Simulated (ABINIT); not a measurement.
# Tl2Te (Fm-3m): third-order response

Aim: Raman and infrared lines of Tl2Te (Fm-3m).

Method: DFT LDA, scalar-relativistic, plane waves, HGH norm-conserving pseudopotentials, in ABINIT 10.8.3.

The structure was built from a prototype and need not be the compound's stable phase.

### Step 1. The starting structure

It takes space group Fm-3m (No. 225, cubic). The conventional cell has a = 8.225 Å, b = 8.225 Å, c = 8.225 Å, α = 90.00°, β = 90.00°, γ = 90.00°. Nearest to Te lie 8 Tl at 3.56 Å. Nearest to Tl lie 4 Te at 3.56 Å. Farther neighbours and most contacts between anions are not listed.

### Step 2. A probe with smearing

A first run with smearing and empty bands tells whether the crystal has a gap, which decides between fixed occupations and smearing later on.

Contents of probe.abi:

```
# ground state
tolvrs 1.0d-08
prtden 1
prtwf 1

# basis, mesh and filling
ecut 20.0
ixc 7
ngkpt 4 4 4
nshiftk 1
shiftk 0.0 0.0 0.0
istwfk *1
occopt 7
tsmear 0.005
nband 12
nstep 100
diemac 9.0
prtebands 0
prtgsr 0

# cell and atoms
acell 3*1.0 Angstrom
rprim 
    0.0 4.11258 4.11258
    4.11258 0.0 4.11258
    4.11258 4.11258 0.0
ntypat 2
znucl 52 81
natom 3
typat 1 2 2
xred 
    0.0 0.0 0.0
    0.25 0.25 0.25
    0.75 0.75 0.75
pp_dirpath "./pseudo"
pseudos "Te.hgh, Tl.hgh"
```

Started as:

```
> OMP_NUM_THREADS=1 mpirun -n 2 abinit probe.abi > probe.log
```

Numbers of over 12 decimals in the logs are rounded to 6 here.

probe.abo, the main output file:

```text
[banners, grids, parts of the stress and lines that vanish by symmetry left out]
- input  file    -> probe.abi
- output file    -> probe.abo
- root for input  files -> probei
[...]
Symmetries : space group Fm -3 m (#225); Bravais cF (face-center cubic)
[...]
mpw =        4044          nfft =      110592          nkpt =           8
[...]
== DATASET  1 ==================================================================
[...]
cutoff_energies: {ecut:  20.0, pawecutdg:  -1.0, }
[...]
Exchange-correlation functional for the present dataset will be:
  LDA: Perdew-Wang 92 LSD fit to Ceperley-Alder data - ixc=7
[...]
ETOT  1  -12.547235061914    -1.255E+01 1.615E-02 1.377E+02
 ETOT  2  -12.566815278088    -1.958E-02 1.263E-04 3.653E+01
 ETOT  3  -12.571436348447    -4.621E-03 5.349E-05 4.593E+00
 ETOT  4  -12.571809972133    -3.736E-04 8.883E-06 3.410E-01
 ETOT  5  -12.571820393653    -1.042E-05 2.995E-06 1.019E-02
 ETOT  6  -12.571821014714    -6.211E-07 9.326E-07 3.890E-04
 ETOT  7  -12.571821041544    -2.683E-08 7.068E-07 1.165E-06
 ETOT  8  -12.571821041605    -6.159E-11 2.506E-07 1.399E-08
 ETOT  9  -12.571821041606    -8.153E-13 1.898E-07 2.342E-10
 At SCF step    9       vres2   =  2.34E-10 < tolvrs=  1.00E-08 =>converged.
[...]
sigma(1 1)=  1.40406569E-04  sigma(3 2)=  0.00000000E+00
  sigma(2 2)=  1.40406569E-04  sigma(3 1)=  0.00000000E+00
  sigma(3 3)=  1.40406569E-04  sigma(2 1)=  0.00000000E+00
[...]
convergence: {deltae: -8.153E-13, res2:  2.342E-10, residm:  1.898E-07, diffor: null, }
etotal    :  -1.25718210E+01
[...]
sigma(1 1)=  1.40406569E-04  sigma(3 2)=  0.00000000E+00
  sigma(2 2)=  1.40406569E-04  sigma(3 1)=  0.00000000E+00
  sigma(3 3)=  1.40406569E-04  sigma(2 1)=  0.00000000E+00
[...]
- sigma(1 1)=  4.13090389E+00  sigma(3 2)=  0.00000000E+00
- sigma(2 2)=  4.13090389E+00  sigma(3 1)=  0.00000000E+00
- sigma(3 3)=  4.13090389E+00  sigma(2 1)=  0.00000000E+00
[...]
fcart     -0.0000000000E+00 -0.0000000000E+00 -0.0000000000E+00
           strten      1.4040656945E-04  1.4040656945E-04  1.4040656945E-04
================================================================================

[key lines of the parts left out:]
pressure_GPa:  -4.1309E+00
```

Wall time 19 s (2 MPI ranks of AMD EPYC (Zen 3), shared host).

This step gave:

```
volume per atom   : 46.37 Å³
pressure          : -4.131 GPa
gap on the k-mesh : 0.3102 eV
```

A gap of 0.31 eV opens on this mesh, so the crystal is taken as an insulator; the printed pressure holds the stress of the finite basis too.

### Step 3. Rough relaxation

The typed start is rough, so a first relaxation with smearing and loose thresholds takes it towards rest cheaply.

Contents of prerelax.abi:

```
# relaxation
ionmov 2
optcell 2
dilatmx 1.15
chkdilatmx 0
ntime 40
tolmxf 3.0d-04
tolvrs 1.0d-10
prtwf 0
prtden 0
chksymtnons 0

# basis, mesh and filling
ecut 21.0
ecutsm 3.0
ixc 7
ngkpt 4 4 4
nshiftk 1
shiftk 0.0 0.0 0.0
istwfk *1
occopt 7
tsmear 0.005
nband 12
nstep 100
diemac 9.0
prtebands 0
prtgsr 0

# cell and atoms
acell 3*1.0 Angstrom
rprim 
    0.0 4.11258 4.11258
    4.11258 0.0 4.11258
    4.11258 4.11258 0.0
ntypat 2
znucl 52 81
natom 3
typat 1 2 2
xred 
    0.0 0.0 0.0
    0.25 0.25 0.25
    0.75 0.75 0.75
pp_dirpath "./pseudo"
pseudos "Te.hgh, Tl.hgh"
```

Started as:

```
> OMP_NUM_THREADS=1 mpirun -n 2 abinit prerelax.abi > prerelax.log
```

prerelax.abo, the main output file:

```text
[banners, grids, parts of the stress and lines that vanish by symmetry left out]
- input  file    -> prerelax.abi
- output file    -> prerelax.abo
- root for input  files -> prerelaxi
[...]
Symmetries : space group Fm -3 m (#225); Bravais cF (face-center cubic)
[...]
mpw =        6620          nfft =      157464          nkpt =           8
[...]
== DATASET  1 ==================================================================
[...]
cutoff_energies: {ecut:  21.0, pawecutdg:  -1.0, }
[...]
Exchange-correlation functional for the present dataset will be:
  LDA: Perdew-Wang 92 LSD fit to Ceperley-Alder data - ixc=7
[...]
ETOT  1  -12.546945120349    -1.255E+01 2.573E-02 1.914E+02
 ETOT  2  -12.567230157617    -2.029E-02 2.351E-04 4.812E+01
 ETOT  3  -12.571380460504    -4.150E-03 1.477E-04 6.540E+00
 ETOT  4  -12.571766673891    -3.862E-04 1.470E-05 4.844E-01
[...]
ETOT  8  -12.592993589672    -3.020E-14 4.987E-09 1.469E-12
 At SCF step    8       vres2   =  1.47E-12 < tolvrs=  1.00E-10 =>converged.
[...]
sigma(1 1)= -2.55086699E-06  sigma(3 2)=  0.00000000E+00
  sigma(2 2)= -2.55086699E-06  sigma(3 1)=  0.00000000E+00
  sigma(3 3)= -2.55086699E-06  sigma(2 1)=  0.00000000E+00
[...]
convergence: {deltae: -3.020E-14, res2:  1.469E-12, residm:  4.987E-09, diffor: null, }
etotal    :  -1.25929936E+01
[...]
At Broyd/MD step   6, gradients are converged :
[...]
sigma(1 1)= -2.55086699E-06  sigma(3 2)=  0.00000000E+00
  sigma(2 2)= -2.55086699E-06  sigma(3 1)=  0.00000000E+00
  sigma(3 3)= -2.55086699E-06  sigma(2 1)=  0.00000000E+00
[...]
- sigma(1 1)= -7.50490980E-02  sigma(3 2)=  0.00000000E+00
- sigma(2 2)= -7.50490980E-02  sigma(3 1)=  0.00000000E+00
- sigma(3 3)= -7.50490980E-02  sigma(2 1)=  0.00000000E+00
[...]
fcart     -0.0000000000E+00 -0.0000000000E+00 -0.0000000000E+00
           strten     -2.5508669918E-06 -2.5508669918E-06 -2.5508669917E-06
================================================================================

[key lines of the parts left out:]
pressure_GPa:   7.5049E-02
Total energy (etotal) [Ha]= -1.25929935896718E+01
```

The job ended after 2.8 min (2 MPI ranks; 5.5 min of CPU time).

Step by step:

| step | energy less that of the first step (eV) | largest force (eV/Å) | volume (Å³) |
| --- | --- | --- | --- |
| 1 | 0.0000 | 0.0000 | 139.11 |
| 2 | -0.0440 | 0.0000 | 137.38 |
| 3 | -0.0158 | 0.0000 | 82.73 |
| 4 | -0.5196 | 0.0000 | 113.69 |
| 5 | -0.5735 | 0.0000 | 106.90 |
| 6 | -0.5773 | 0.0000 | 104.42 |

| conventional cell, symmetrised | before | after | change |
| --- | --- | --- | --- |
| a (Å) | 8.225 | 7.475 | -9.1 % |
| b (Å) | 8.225 | 7.475 | -9.1 % |
| c (Å) | 8.225 | 7.475 | -9.1 % |
| volume (Å³/atom) | 46.37 | 34.81 | -24.9 % |

Final coordinates:

```xyz
3
Lattice="0.0000 3.7375 3.7375 3.7375 0.0000 3.7375 3.7375 3.7375 0.0000" Properties=species:S:1:pos:R:3 pbc="T T T"
Te    0.0000    0.0000    0.0000
Tl    1.8688    1.8688    1.8688
Tl    5.6063    5.6063    5.6063
```

Read from the output:

```yaml
volume_per_atom: 34.81 Å³
pressure: 0.07505 GPa
gap_on_the_k_mesh: 0.4920 eV
```

The volume changes by -24.9 % in this run and stands -24.9 % from the first cell.

### Step 4. Rough relaxation

The cell changed much, so the rough relaxation is repeated on a basis made for the new cell.

Edit prerelax.abi of step 3 so:

```diff
@@ -31,5 +31,5 @@
 rprim 
-    0.0 4.11258 4.11258
-    4.11258 0.0 4.11258
-    4.11258 4.11258 0.0
+    0.0 3.737503284 3.737503284
+    3.737503284 0.0 3.737503284
+    3.737503284 3.737503284 0.0
 ntypat 2
```

prerelax.abo, the main output file:

```text
[banners, grids, parts of the stress and lines that vanish by symmetry left out]
- input  file    -> prerelax.abi
- output file    -> prerelax.abo
- root for input  files -> prerelaxi
[...]
Symmetries : space group Fm -3 m (#225); Bravais cF (face-center cubic)
[...]
mpw =        4957          nfft =      110592          nkpt =           8
[...]
== DATASET  1 ==================================================================
[...]
cutoff_energies: {ecut:  21.0, pawecutdg:  -1.0, }
[...]
Exchange-correlation functional for the present dataset will be:
  LDA: Perdew-Wang 92 LSD fit to Ceperley-Alder data - ixc=7
[...]
ETOT  1  -12.562857444690    -1.256E+01 1.597E-02 1.991E+02
 ETOT  2  -12.589971403027    -2.711E-02 5.097E-04 3.099E+01
 ETOT  3  -12.592855531179    -2.884E-03 1.292E-04 2.810E+00
 ETOT  4  -12.592988921505    -1.334E-04 7.243E-04 1.414E-01
 ETOT  5  -12.592993458017    -4.537E-06 1.278E-05 2.118E-03
 ETOT  6  -12.592993590098    -1.321E-07 3.012E-05 2.461E-05
 ETOT  7  -12.592993590796    -6.977E-10 1.256E-06 1.278E-07
 ETOT  8  -12.592993590801    -5.263E-12 2.472E-06 7.596E-10
 ETOT  9  -12.592993590801    -4.263E-14 1.928E-07 6.361E-12
 At SCF step    9       vres2   =  6.36E-12 < tolvrs=  1.00E-10 =>converged.
[...]
sigma(1 1)= -2.55091596E-06  sigma(3 2)=  0.00000000E+00
  sigma(2 2)= -2.55091596E-06  sigma(3 1)=  0.00000000E+00
  sigma(3 3)= -2.55091596E-06  sigma(2 1)=  0.00000000E+00
[...]
convergence: {deltae: -4.263E-14, res2:  6.361E-12, residm:  1.928E-07, diffor: null, }
etotal    :  -1.25929936E+01
[...]
At Broyd/MD step   1, gradients are converged :
[...]
sigma(1 1)= -2.55091596E-06  sigma(3 2)=  0.00000000E+00
  sigma(2 2)= -2.55091596E-06  sigma(3 1)=  0.00000000E+00
  sigma(3 3)= -2.55091596E-06  sigma(2 1)=  0.00000000E+00
[...]
- sigma(1 1)= -7.50505386E-02  sigma(3 2)=  0.00000000E+00
- sigma(2 2)= -7.50505386E-02  sigma(3 1)=  0.00000000E+00
- sigma(3 3)= -7.50505386E-02  sigma(2 1)=  0.00000000E+00
[...]
fcart     -0.0000000000E+00 -0.0000000000E+00 -0.0000000000E+00
           strten     -2.5509159593E-06 -2.5509159593E-06 -2.5509159593E-06
================================================================================

[key lines of the parts left out:]
pressure_GPa:   7.5051E-02
Total energy (etotal) [Ha]= -1.25929935908010E+01
```

It took 22 s on 2 MPI ranks.

Little changed from the start: no atom moved by 0.005 Å and no cell edge by 0.1 %.

The volume changes by +0.0 % in this run and stands -24.9 % from the first cell.

### Step 5. Relaxation

The harmonic expansion needs vanishing forces, and a free crystal bears no stress, so cell and atoms are brought to rest. Stress is more sensitive to the basis than forces are: the last 3 Ha under the cutoff are smoothed with ecutsm, and the cutoff is raised above that of the later runs.

Contents of relax.abi:

```
# relaxation
ionmov 2
optcell 2
dilatmx 1.08
ntime 40
tolmxf 1.0d-05
tolvrs 1.0d-14
prtwf 0
prtden 0
chksymtnons 0

# basis, mesh and filling
ecut 26.0
ecutsm 3.0
ixc 7
ngkpt 6 6 6
nshiftk 1
shiftk 0.0 0.0 0.0
istwfk *1
occopt 1
nband 6
nstep 100
diemac 9.0
prtebands 0
prtgsr 0

# cell and atoms
acell 3*1.0 Angstrom
rprim 
    0.0 3.737503286 3.737503286
    3.737503286 0.0 3.737503286
    3.737503286 3.737503286 0.0
ntypat 2
znucl 52 81
natom 3
typat 1 2 2
xred 
    0.0 0.0 0.0
    0.25 0.25 0.25
    0.75 0.75 0.75
pp_dirpath "./pseudo"
pseudos "Te.hgh, Tl.hgh"
```

Started as:

```
> OMP_NUM_THREADS=1 mpirun -n 2 abinit relax.abi > relax.log
```

relax.abo, the main output file:

```text
[banners, grids, parts of the stress and lines that vanish by symmetry left out]
- input  file    -> relax.abi
- output file    -> relax.abo
- root for input  files -> relaxi
[...]
Symmetries : space group Fm -3 m (#225); Bravais cF (face-center cubic)
[...]
mpw =        5672          nfft =      125000          nkpt =          16
[...]
== DATASET  1 ==================================================================
[...]
cutoff_energies: {ecut:  26.0, pawecutdg:  -1.0, }
[...]
Exchange-correlation functional for the present dataset will be:
  LDA: Perdew-Wang 92 LSD fit to Ceperley-Alder data - ixc=7
[...]
ETOT  1  -12.547257524522    -1.255E+01 2.483E-02 2.457E+02
 ETOT  2  -12.589262984937    -4.201E-02 9.407E-04 4.405E+01
 ETOT  3  -12.593849797899    -4.587E-03 3.371E-04 3.359E+00
 ETOT  4  -12.594088775234    -2.390E-04 9.357E-05 1.735E-01
 ETOT  5  -12.594119776326    -3.100E-05 1.378E-05 1.946E-03
[...]
At SCF step   34       vres2   =  8.16E-15 < tolvrs=  1.00E-14 =>converged.
[...]
sigma(1 1)=  1.57295738E-05  sigma(3 2)=  0.00000000E+00
  sigma(2 2)=  1.57295738E-05  sigma(3 1)=  0.00000000E+00
  sigma(3 3)=  1.57295738E-05  sigma(2 1)=  0.00000000E+00
[...]
convergence: {deltae: -1.190E-13, res2:  8.158E-15, residm:  2.454E-16, diffor: null, }
etotal    :  -1.25941343E+01
[...]
ETOT  1  -12.594147406777    -1.259E+01 6.569E-08 1.970E-02
[...]
At SCF step   10       vres2   =  9.52E-16 < tolvrs=  1.00E-14 =>converged.
[...]
sigma(1 1)=  1.45746081E-05  sigma(3 2)=  0.00000000E+00
  sigma(2 2)=  1.45746081E-05  sigma(3 1)=  0.00000000E+00
  sigma(3 3)=  1.45746081E-05  sigma(2 1)=  0.00000000E+00
[...]
convergence: {deltae:  3.872E-13, res2:  9.516E-16, residm:  4.535E-17, diffor: null, }
etotal    :  -1.25941494E+01
[...]
ETOT  1  -12.593947169383    -1.259E+01 2.635E-04 2.915E+00
[...]
At SCF step   14       vres2   =  5.23E-15 < tolvrs=  1.00E-14 =>converged.
[...]
sigma(1 1)= -4.63383686E-07  sigma(3 2)=  0.00000000E+00
  sigma(2 2)= -4.63383686E-07  sigma(3 1)=  0.00000000E+00
  sigma(3 3)= -4.63383686E-07  sigma(2 1)=  0.00000000E+00
[...]
convergence: {deltae:  6.395E-14, res2:  5.228E-15, residm:  3.772E-18, diffor: null, }
etotal    :  -1.25942376E+01
[...]
ETOT  1  -12.594237365016    -1.259E+01 2.135E-10 2.706E-03
[...]
ETOT  9  -12.594237635002     4.228E-13 8.352E-17 2.912E-14
 ETOT 10  -12.594237635002     2.842E-14 1.243E-17 4.039E-17
 At SCF step   10       vres2   =  4.04E-17 < tolvrs=  1.00E-14 =>converged.
[...]
sigma(1 1)=  1.29122656E-08  sigma(3 2)=  0.00000000E+00
  sigma(2 2)=  1.29122656E-08  sigma(3 1)=  0.00000000E+00
  sigma(3 3)=  1.29122656E-08  sigma(2 1)=  0.00000000E+00
[...]
convergence: {deltae:  2.842E-14, res2:  4.039E-17, residm:  1.243E-17, diffor: null, }
etotal    :  -1.25942376E+01
[...]
At Broyd/MD step   4, gradients are converged :
[...]
sigma(1 1)=  1.29122656E-08  sigma(3 2)=  0.00000000E+00
  sigma(2 2)=  1.29122656E-08  sigma(3 1)=  0.00000000E+00
  sigma(3 3)=  1.29122656E-08  sigma(2 1)=  0.00000000E+00
[...]
- sigma(1 1)=  3.79891970E-04  sigma(3 2)=  0.00000000E+00
- sigma(2 2)=  3.79891970E-04  sigma(3 1)=  0.00000000E+00
- sigma(3 3)=  3.79891970E-04  sigma(2 1)=  0.00000000E+00
[...]
fcart     -0.0000000000E+00 -0.0000000000E+00 -0.0000000000E+00
           strten      1.2912265622E-08  1.2912265622E-08  1.2912265622E-08
================================================================================

[key lines of the parts left out:]
pressure_GPa:  -3.7989E-04
Total energy (etotal) [Ha]= -1.25942376350024E+01
```

The job ended after 2.3 min (2 MPI ranks; 4.5 min of CPU time).

Step by step:

| step | energy less that of the first step (eV) | largest force (eV/Å) | volume (Å³) |
| --- | --- | --- | --- |
| 1 | 0.0000 | 0.0000 | 104.42 |
| 2 | -0.0004 | 0.0000 | 104.27 |
| 3 | -0.0028 | 0.0000 | 102.45 |
| 4 | -0.0028 | 0.0000 | 102.51 |

| conventional cell, symmetrised | before | after | change |
| --- | --- | --- | --- |
| a (Å) | 7.475 | 7.429 | -0.6 % |
| b (Å) | 7.475 | 7.429 | -0.6 % |
| c (Å) | 7.475 | 7.429 | -0.6 % |
| volume (Å³/atom) | 34.81 | 34.17 | -1.8 % |

Final coordinates:

```cif
data_structure
_symmetry_space_group_name_H-M 'P 1'
_symmetry_Int_Tables_number 1
_cell_length_a 5.2532
_cell_length_b 5.2532
_cell_length_c 5.2532
_cell_angle_alpha 60.000
_cell_angle_beta 60.000
_cell_angle_gamma 60.000
_cell_volume 102.51
loop_
_atom_site_label
_atom_site_type_symbol
_atom_site_fract_x
_atom_site_fract_y
_atom_site_fract_z
_atom_site_occupancy
Te1 Te 0.00000 0.00000 0.00000 1
Tl2 Tl 0.25000 0.25000 0.25000 1
Tl3 Tl 0.75000 0.75000 0.75000 1
```

This step gave:

```yaml
volume_per_atom: 34.17 Å³
pressure: -3.80e-4 GPa
```

The volume changes by -1.8 % in this run and stands -26.3 % from the first cell.

### Step 6. Ground state

The response is built on these wavefunctions, so the potential is converged far more tightly than an energy would need. The mesh is shifted off Γ, since shifted meshes converge sums over the zone faster.

Contents of gs.abi:

```
# ground state
tolvrs 1.0d-16
prtden 1
prtwf 1

# basis, mesh and filling
ecut 20.0
ixc 7
ngkpt 4 4 4
nshiftk 4
shiftk 
    0.5 0.5 0.5
    0.5 0.0 0.0
    0.0 0.5 0.0
    0.0 0.0 0.5
istwfk *1
occopt 1
nband 6
nstep 100
diemac 9.0
prtebands 0
prtgsr 0

# cell and atoms
acell 3*1.0 Angstrom
rprim 
    0.0 3.714566397 3.714566397
    3.714566397 0.0 3.714566397
    3.714566397 3.714566397 0.0
ntypat 2
znucl 52 81
natom 3
typat 1 2 2
xred 
    0.0 0.0 0.0
    0.25 0.25 0.25
    0.75 0.75 0.75
pp_dirpath "./pseudo"
pseudos "Te.hgh, Tl.hgh"
```

Started as:

```
> OMP_NUM_THREADS=1 mpirun -n 2 abinit gs.abi > gs.log
```

gs.abo, the main output file:

```text
[banners, grids, parts of the stress and lines that vanish by symmetry left out]
- input  file    -> gs.abi
- output file    -> gs.abo
- root for input  files -> gsi
[...]
Symmetries : space group Fm -3 m (#225); Bravais cF (face-center cubic)
[...]
mpw =        2969          nfft =       64000          nkpt =          10
[...]
== DATASET  1 ==================================================================
[...]
cutoff_energies: {ecut:  20.0, pawecutdg:  -1.0, }
[...]
Exchange-correlation functional for the present dataset will be:
  LDA: Perdew-Wang 92 LSD fit to Ceperley-Alder data - ixc=7
[...]
ETOT  1  -12.543827481868    -1.254E+01 2.280E-02 1.456E+02
 ETOT  2  -12.589203887262    -4.538E-02 1.395E-05 3.120E+01
 ETOT  3  -12.594993605919    -5.790E-03 1.108E-04 1.871E+00
 ETOT  4  -12.595156982709    -1.634E-04 1.056E-05 8.100E-02
 ETOT  5  -12.595164026838    -7.044E-06 7.519E-07 4.974E-03
[...]
ETOT 14  -12.595165004954     4.441E-14 3.421E-18 1.092E-16
 ETOT 15  -12.595165004954     2.789E-13 2.696E-19 5.279E-17
 At SCF step   15       vres2   =  5.28E-17 < tolvrs=  1.00E-16 =>converged.
[...]
sigma(1 1)=  8.02368800E-06  sigma(3 2)=  0.00000000E+00
  sigma(2 2)=  8.02368800E-06  sigma(3 1)=  0.00000000E+00
  sigma(3 3)=  8.02368800E-06  sigma(2 1)=  0.00000000E+00
[...]
convergence: {deltae:  2.789E-13, res2:  5.279E-17, residm:  2.696E-19, diffor: null, }
etotal    :  -1.25951650E+01
[...]
sigma(1 1)=  8.02368800E-06  sigma(3 2)=  0.00000000E+00
  sigma(2 2)=  8.02368800E-06  sigma(3 1)=  0.00000000E+00
  sigma(3 3)=  8.02368800E-06  sigma(2 1)=  0.00000000E+00
[...]
- sigma(1 1)=  2.36065051E-01  sigma(3 2)=  0.00000000E+00
- sigma(2 2)=  2.36065051E-01  sigma(3 1)=  0.00000000E+00
- sigma(3 3)=  2.36065051E-01  sigma(2 1)=  0.00000000E+00
[...]
fcart     -0.0000000000E+00 -0.0000000000E+00 -0.0000000000E+00
           strten      8.0236879957E-06  8.0236879957E-06  8.0236879957E-06
================================================================================

[key lines of the parts left out:]
pressure_GPa:  -2.3607E-01
```

It took 12 s on 2 MPI ranks.

This step gave:

```yaml
pressure: -0.2361 GPa
```

The cell stands at -0.24 GPa: the relaxation ran with a smoothed and higher cutoff and on another k mesh.

### Step 7. Empty bands

Empty bands on the ground state's density check that the gap assumed so far is there in this cell.

Contents of gap.abi:

```
# empty bands on the ground state's density
iscf -2
getden_filepath "gso_DEN"
tolwfr 1.0d-12
nbdbuf 2
prtwf 0

# basis, mesh and filling
ecut 20.0
ixc 7
ngkpt 6 6 6
nshiftk 1
shiftk 0.0 0.0 0.0
istwfk *1
occopt 1
nband 10
nstep 100
diemac 9.0
prtebands 0
prtgsr 0

# cell and atoms
acell 3*1.0 Angstrom
rprim 
    0.0 3.714566397 3.714566397
    3.714566397 0.0 3.714566397
    3.714566397 3.714566397 0.0
ntypat 2
znucl 52 81
natom 3
typat 1 2 2
xred 
    0.0 0.0 0.0
    0.25 0.25 0.25
    0.75 0.75 0.75
pp_dirpath "./pseudo"
pseudos "Te.hgh, Tl.hgh"
```

Started as:

```
> OMP_NUM_THREADS=1 mpirun -n 2 abinit gap.abi > gap.log
```

gap.abo, the main output file:

```text
[banners, grids, parts of the stress and lines that vanish by symmetry left out]
- input  file    -> gap.abi
- output file    -> gap.abo
- root for input  files -> gapi
[...]
Symmetries : space group Fm -3 m (#225); Bravais cF (face-center cubic)
[...]
mpw =        2972          nfft =       64000          nkpt =          16
[...]
== DATASET  1 ==================================================================
[...]
cutoff_energies: {ecut:  20.0, pawecutdg:  -1.0, }
[...]
Exchange-correlation functional for the present dataset will be:
  LDA: Perdew-Wang 92 LSD fit to Ceperley-Alder data - ixc=7
[...]
-outvars: echo values of variables after computation
            acell      1.8897261259E+00  1.8897261259E+00  1.8897261259E+00 Bohr
================================================================================
```

The job ended after 10 s (2 MPI ranks; 19 s of CPU time).

Read from the output:

* gap on the k-mesh: 0.2207 eV

In this cell the gap on the mesh is 0.22 eV, direct, so fixed occupations hold.

(Part 1 of 2 ends here.)

[Host names and launcher messages were left out of these logs when they were recorded.]

[Logs are printed without paths, hosts, clocks, repeated set-up lines and the standing remarks that a program may print on its own settings, such as how far it seeks lower states.]

[Hosts, paths, dates, database ids (printed as entryN), source tags and the programs' standing remarks are cut or masked in the printed files.]
